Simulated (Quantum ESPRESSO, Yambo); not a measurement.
# Quasiparticle gap of MoSe2 (2H monolayer) in Yambo, part 3 of 3

Aim: the G0W0 gap of MoSe2 (2H monolayer) on PBE, step by step.

Quantum ESPRESSO 7.5 and Yambo 5.3.0; PBE and many-body steps on it, plane waves. Known limits of the many-body steps: not at the basis limit; no spin-orbit coupling.

So far. Step 4 (Bands along the symmetry lines): The gap is 1.446 eV, as in the run before at this level. Step 5 (Empty states on the mesh, 6×6×1 mesh, 88 bands): On this mesh the gap is 1.446 eV.

## Step 7: Screening and self-energy, 6×6×1 mesh, 88 bands, screening to 95.2 eV

G0W0 replaces the xc potential by the self-energy, built once from these orbitals. Only a window of levels is corrected, while the sums run over the empty bands that the input names.

This step: G0W0 on PBE, plane waves, norm-conserving pseudopotentials.

gw1.in

```
HF_and_locXC
gw0
dyson
ppa
em1d
rim_cut
rim_w
RandQpts= 3000000
RandGvec= 100 RL
CUTGeo= "slab z"
RandGvecW= 9 RL
EXXRLvcs= 104 Ry
VXCRLvcs= 416 Ry
Chimod= "HARTREE"
% BndsRnXp
 1 | 88 |
%
NGsBlkXp= 7 Ry
% LongDrXp
 1 | 1 | 0 |
%
% GbndRnge
 1 | 88 |
%
DysSolver= "n"
ExtendOut
PPAPntXp= 27.21138 eV
% QPkrange
 7 | 7 | 30 | 33 |
 1 | 1 | 30 | 33 |
%
```

Run with:

```
$ OMP_NUM_THREADS=2 mpirun -n 4 yambo -F gw1.in -J gw1 -C gw1 > gw1.log
```

The program printed:

```text
 Yambo, version 5.3.0

 [02] CORE Variables Setup
 =========================

  [... cell, symmetries and grids as in the set-up ...]

  [02.05] Energies & Occupations
  ==============================

  [X] === General ===
  [X] Electronic Temperature                        :  0.000000  0.000000 [eV K]
  [X] Bosonic    Temperature                        :  0.000000  0.000000 [eV K]
  [X] Finite Temperature mode                       : no
  [X] El. density                                   :  0.40566E+24 [cm-3]
  [X] Fermi Level                                   :  1.997036 [eV]

  [X] === Gaps and Widths ===
  [X] Conduction Band Min                           :  1.446419 [eV]
  [X] Valence Band Max                              :  0.000000 [eV]
  [X] Filled Bands                                  :  31
  [X] Empty Bands                                   :   32   88
  [X] Direct Gap                                    :  1.446419 [eV]
  [X] Direct Gap localized at k                     :   7
  [X] Indirect Gap                                  :  1.446419 [eV]
  [X] Indirect Gap between kpts                     :   7   7
  [X] Last valence band width                       :  0.975151 [eV]
  [X] 1st conduction band width                     :  1.376861 [eV]

 [03] Transferred momenta grid and indexing
 ==========================================

 IBZ Q-points                                      :   7
 BZ  Q-points                                      :   36

 K/Q-points units:
 rlu = crystal or reduced units; cc = cartesian coordinates; iku = interal k-units

 Q [1]          [rlu]:  0.000000  0.000000  0.000000
 Q [2]          [rlu]:  0.17185E-16  0.16667       0.0000
 Q [3]          [rlu]:  0.34369E-16  0.33333       0.0000
 Q [4]          [rlu]: -0.51554E-16 -0.50000       0.0000
 Q [5]          [rlu]:  0.166667  0.166667  0.000000
 Q [6]          [rlu]:  0.166667  0.333333  0.000000
 Q [7]          [rlu]:  0.333333  0.333333  0.000000

 [04] Coloumb potential Random Integration (RIM)
 ===============================================

 Performing RIM of v_slab

  [04.01] RIM initialization
  ==========================

  * Diagonal components only detected *

  8 x (sBL volume)        :  0.053444 [a.u.]
  sBZ random points       :  3000000
  Points outside the sBZ  :  24000829
  RL volume               :  0.240497 [a.u.]
  Integrated volume       :  0.240489 [a.u.]

  [04.02] RIM integrals
  =====================

  Gamma point sphere radius             :  0.045239 [a.u.]
  Points outside the sphere             :  2398884
  [Int_sBZ(q=0) 1/q^2]*(Vol_sBZ)^(-1/3) =:  7.600010
                                 should be <:  7.795600

  Summary of Coulomb integrals for non-metallic bands |Q|[au] RIM/Bare

  Q [1] 0.100000E-4 0.974910 * Q [2] 0.192667 1.056768
  Q [5] 0.333710 1.038833 * Q [3] 0.385335 1.031752
  Q [6] 0.509750 1.019657 * Q [4] 0.578002 1.015523
  Q [7] 0.667419 1.011615
  Non-periodic chartesian directions : none
  Optical renormalization            :  30.23562 [au]
  Polarizability dimension           : length

 [05] Coloumb potential CutOffslab
 =================================

 Cut directionsZ
 Slab Cutoff:Z
 Symmetry test passed : yes

 [06] Dipoles
 ============

  [06.01] Setup: observables and procedures
  =========================================

  [WARNING] [x,Vnl] slows the Dipoles computation. To neglect it rename the ns.kb_pp file

 [07] Dynamic Dielectric Matrix (PPA)
 ====================================

 [WR./gw1//ndb.pp]---------------------------------------------------------------
  Brillouin Zone Q/K grids (IBZ/BZ)                :    7   36    7   36
  RL vectors                                       :  21967 [WF]
  Coulomb cutoff potential                         : slab z
  Electronic Temperature                           :  0.000000 [K]
  Bosonic    Temperature                           :  0.000000 [K]
  PPA    diel. fun.  energies                      : Perdew, Burke & Ernzerhof(X)+Perdew, Burke & Ernzerhof(C)
  wavefunctions                                    : Perdew, Burke & Ernzerhof(X)+Perdew, Burke & Ernzerhof(C)
  Global Gauge                                     : length
  X matrix size                                    :   345
  X band range                                     :    1   88
  X e/h energy range                               : -1.000000 -1.000000 [eV]
  X Time ordering                                  : R
  X Hxc Kernel                                     : HARTREE
  X Drude frequency                                :  0.000000  0.000000
  X poles                                          :  100.0000 [o/o]
  RL vectors in the sum                            :  21967
  [r,Vnl] included                                 : yes
  Field direction                                  :  0.707107E-5  0.707107E-5   0.00000
  BZ energy Double Grid                            : no
  BZ energy DbGd points                            : 0
  BZ Q point size factor                           : -1.000000
  X Optical Averaged directions                    : none

 [08] Local Exchange-Correlation + Non-Local Fock
 ================================================

 [VXC] Plane waves :  147971
 [EXS] Plane waves :  18453

 QP @ state[ 1 ] K range:  1  1
 QP @ state[ 1 ] b range:   30   33
 QP @ state[ 2 ] K range:   7   7
 QP @ state[ 2 ] b range:   30   33

 [xc] Functional : Perdew, Burke & Ernzerhof(X)+Perdew, Burke & Ernzerhof(C)
 [xc] LIBXC used to calculate xc functional
  PP Number of Atomic Species                      :  2
  NLCC RL compoments                               :  147971
  PP Number of Atomic Species                      :  2
  NLCC RL compoments                               :  147971

 [xc] E_xc :  -58.39502 [Ha]
      E_xc :  -116.7900 [Ry]

  Local XC kind (lXC) : Perdew, Burke & Ernzerhof(X)+Perdew, Burke & Ernzerhof(C)
  Non-Local XC kind (nlXC) : Hartree-Fock

  Corrections @ K [1] :  [eV]
 <30|nlXC|30> = -18.09242  0.28644E-17 <30|lXC|30> = -16.81933  0.000000
 <31|nlXC|31> = -16.47798 -0.37637E-17 <31|lXC|31> = -15.56027 -0.94408E-16
 <32|nlXC|32> = -12.09653 -0.29526E-17 <32|lXC|32> = -16.39086  0.94408E-16
 <33|nlXC|33> = -12.09651  0.54835E-18 <33|lXC|33> = -16.39088  0.000000

  Corrections @ K [7] :  [eV]
 <30|nlXC|30> = -18.11135  0.82246E-17 <30|lXC|30> = -15.42072  0.000000
 <31|nlXC|31> = -16.78986 -0.54779E-17 <31|lXC|31> = -16.41646 -0.23602E-16
 <32|nlXC|32> = -13.42558 -0.27779E-17 <32|lXC|32> = -17.54581  0.000000
 <33|nlXC|33> = -10.98479 -0.63304E-18 <33|lXC|33> = -15.65424 -0.47204E-16

  [08.01] Hartree-Fock occupations report
  =======================================

  [Hartree-Fock] === General ===
  [Hartree-Fock] Electronic Temperature             :  0.000000  0.000000 [eV K]
  [Hartree-Fock] Bosonic    Temperature             :  0.000000  0.000000 [eV K]
  [Hartree-Fock] Finite Temperature mode            : no
  [Hartree-Fock] El. density                        :  0.40566E+24 [cm-3]
  [Hartree-Fock] Fermi Level                        :  1.997036 [eV]

  [Hartree-Fock] === Gaps and Widths ===
  [Hartree-Fock] Conduction Band Min                :  1.622314 [eV]
  [Hartree-Fock] Valence Band Max                   : -0.373407 [eV]
  [Hartree-Fock] Filled Bands                       :  31
  [Hartree-Fock] Empty Bands                        :   32   88
  [Hartree-Fock] Direct Gap                         :  2.261683 [eV]
  [Hartree-Fock] Direct Gap localized at k          :   6
  [Hartree-Fock] Indirect Gap                       :  1.995720 [eV]
  [Hartree-Fock] Indirect Gap between kpts          :   7   5
  [Hartree-Fock] Last valence band width            :  0.798076 [eV]
  [Hartree-Fock] 1st conduction band width          :  5.495303 [eV]

 [09] Dyson equation: Newton solver
 ==================================

  [09.01] RIM-W interpolation
  ===========================

  [WARNING] RIM-W works only for 2D semiconductors with slab cutoff
  Found compatible q grid: 2D
  q_min[ 1 ]:  0.16667      0.85128E-11   0.0000     [rlu]
   0.166667  0.083333  0.000000 [iku]
  q_min[ 2 ]:  0.17185E-16  0.16667       0.0000     [rlu]
   0.17185E-16  0.16667       0.0000     [iku]
  G-vectors :   9
  G-vectors loaded:   63
  Number of interpolated frequencies:  2

  Evaluating coefficients q = 0
  Evaluating coefficients q = 0

  [09.02] RIM-W integrals
  =======================

  8 x (sBL volume)        :  0.053444 [a.u.]
  sBZ random points       :  3000000
  Points outside the sBZ  :  24000829
  RL volume               :  0.240497 [a.u.]
  Integrated volume       :  0.240489 [a.u.]

  [09.03] RIM integrals
  =====================

  Comparison between head Wc = W - v averages: < Wc > [au] RIM-W/RIM

   < -Wc [Q = 1] > 0.429123E-1 0.684480E-4 * < -Wc [Q = 2] > 0.005580 0.005378
   < -Wc [Q = 3] > 0.984146E-3 0.965006E-3 * < -Wc [Q = 4] > 0.331869E-3 0.328379E-3
   < -Wc [Q = 5] > 0.001432 0.001397 * < -Wc [Q = 6] > 0.469547E-3 0.464250E-3
   < -Wc [Q = 7] > 0.223216E-3 0.221737E-3

  Comparison between head Wc = W - v averages: < Wc > [au] RIM-W/RIM

   < -Wc [G = 1,G`=0] > 0.429123E-1 0.684480E-4 * < -Wc [G = 2,G`=0] >-0.002692 0.000000
   < -Wc [G = 3,G`=0] >-0.002692 0.000000 * < -Wc [G = 4,G`=0] >-0.519481E-5  0.00000
   < -Wc [G = 5,G`=0] >-0.519481E-5  0.00000 * < -Wc [G = 6,G`=0] > 0.181151E-3  0.00000
   < -Wc [G = 7,G`=0] > 0.181151E-3  0.00000 * < -Wc [G = 8,G`=0] >-0.282741E-4  0.00000
   < -Wc [G = 9,G`=0] >-0.282741E-4  0.00000

 [10] G0W0 (W PPA)
 =================

 [  GW  ] Bands range     :    1   88
 [GW/PPA] G damping       :  0.100000 [eV]

 QP @ state[ 1 ] K range:  1  1
 QP @ state[ 1 ] b range:   30   33
 QP @ state[ 2 ] K range:   7   7
 QP @ state[ 2 ] b range:   30   33

  Sc/G bands                                       :    1   88
  Sc/G damping                                     :  0.100000 ev
  Sc bands terminator                              : no
  Sx RL components                                 :  18453

  QP @ state[ 1 ] K range                          :  1  1
  QP @ state[ 1 ] b range                          :   30   33
  QP @ state[ 2 ] K range                          :   7   7
  QP @ state[ 2 ] b range                          :   30   33
  GF energies kind                                 : Perdew, Burke & Ernzerhof(X)+Perdew, Burke & Ernzerhof(C)
  GF WF`s kind                                     : Perdew, Burke & Ernzerhof(X)+Perdew, Burke & Ernzerhof(C)
  Xs energies kind                                 : Perdew, Burke & Ernzerhof(X)+Perdew, Burke & Ernzerhof(C)
  Xs WF`s kind                                     : Perdew, Burke & Ernzerhof(X)+Perdew, Burke & Ernzerhof(C)

 [14] Game Over & Game summary
```

Numbers from this step:

| Property | Result |
| --- | --- |
| G0W0 gap on the points computed | 2.251 eV |
| starting gap on the mesh | 1.446 eV |
| k of the valence top | 0.3333, 0.3333, 0 |
| k of the conduction bottom | 0.3333, 0.3333, 0 |
| least direct G0W0 gap on the computed points | 2.251 eV |
| Z at the valence top | 0.7327 |
| Z at the conduction bottom | 0.7266 |

The gap on the mesh goes from 1.45 eV to 2.25 eV, a correction of +0.81 eV.

Limits: finite bands, cutoff and mesh; no spin-orbit coupling. v1 is the top filled band, c1 the lowest empty one. Levels before and after the correction, in eV, zero at the valence-band top of each column:

```csv
,conduction bottom,valence top
Kohn-Sham,1.45,0.00
G0W0,2.25,0.00
```

```csv
,level,energy (eV)
Kohn-Sham,(0.333 0.333 0) v2,-2.108
Kohn-Sham,(0.333 0.333 0) v1,0.000
Kohn-Sham,(0.333 0.333 0) c1,1.446
Kohn-Sham,(0.333 0.333 0) c2,2.582
G0W0,(0.333 0.333 0) v2,-2.544
G0W0,(0.333 0.333 0) v1,0.000
G0W0,(0.333 0.333 0) c1,2.251
G0W0,(0.333 0.333 0) c2,3.311
```

## Step 8: Where the time went

Times are wall times on the hardware named with each run, good to a factor of about two.

```csv
step,time,memory (GiB)
relaxation,3.3 min,1.5
ground state,43 s,1.5
bands along the symmetry lines,11 s,1.2
empty states on the mesh,15 s,1.1
```

## Step 9: Results

```yaml
pbe_gap: 1.45 eV, direct
g0w0_gap_on_the_mesh: 2.25 eV
gw_settings: 6×6×1 mesh, 88 bands, screening to 95.2 eV, Godby-Needs plasmon pole
known_limits: not at the basis limit; no spin-orbit coupling
```

G0W0 moves the gap on the mesh from 1.45 eV to 2.25 eV (+0.81 eV), with Z of 0.73 and 0.73 at the edges. Only 2 of the mesh's irreducible points were corrected, so a valley elsewhere could overtake. The dearest step here is «relaxation». Against experiment, by G0W0@PBE: the direct gap of 2.25 eV lies +0.10 eV from the measured 2.15 ± 0.06 eV (electronic, 77 K, on HOPG graphite, 2014); the gap of 2.25 eV lies +0.19 eV from the measured 2.06 eV (transport, 2018); the direct gap of 2.25 eV lies +0.67 eV from the measured 1.58 eV (exciton, 300 K, on SiO2/Si, 2019); the direct gap of 2.25 eV lies +0.001 eV from the measured 2.25 ± 0.05 eV (electronic, on HOPG, upper bound, 2015); the direct gap of 2.25 eV lies +0.61 eV from the measured 1.638 eV (exciton, 0 K, encapsulated, 2019). An exciton line or allowed optical edge lies below the quasiparticle gap by the binding energy; a forbidden edge can push the onset above it. The computed sheet is free-standing; a substrate or cover screens it further and lowers both gap and binding, while the exciton line moves little. The calculation has static nuclei and no excitons; a measured gap holds zero-point and thermal motion, which mostly lowers it. Bands and cutoff are finite, so the gap is not at the basis limit. The miss can reach some tenths of an eV and take either sign; the mesh is an error of its own. In the G0W0 run levels were corrected at 2 k points alone, so a gap called «on the mesh» is the least over those, and an edge elsewhere would be missed. The many-body steps are scalar-relativistic: spin-orbit coupling is not in them.

[Paths, hosts, dates, memory and timing lines, banners, echoed tables and standing remarks are left out of the program output.]

[Logs are printed without paths, hosts, clocks, repeated set-up lines and the standing remarks that a program may print on its own settings, such as how far it seeks lower states.]

[Runs of the session that timed out or met a known fault of the program may be left out.]

[Hosts, paths, dates, database ids (printed as entryN), source tags and the programs' standing remarks are cut or masked in the printed files.]
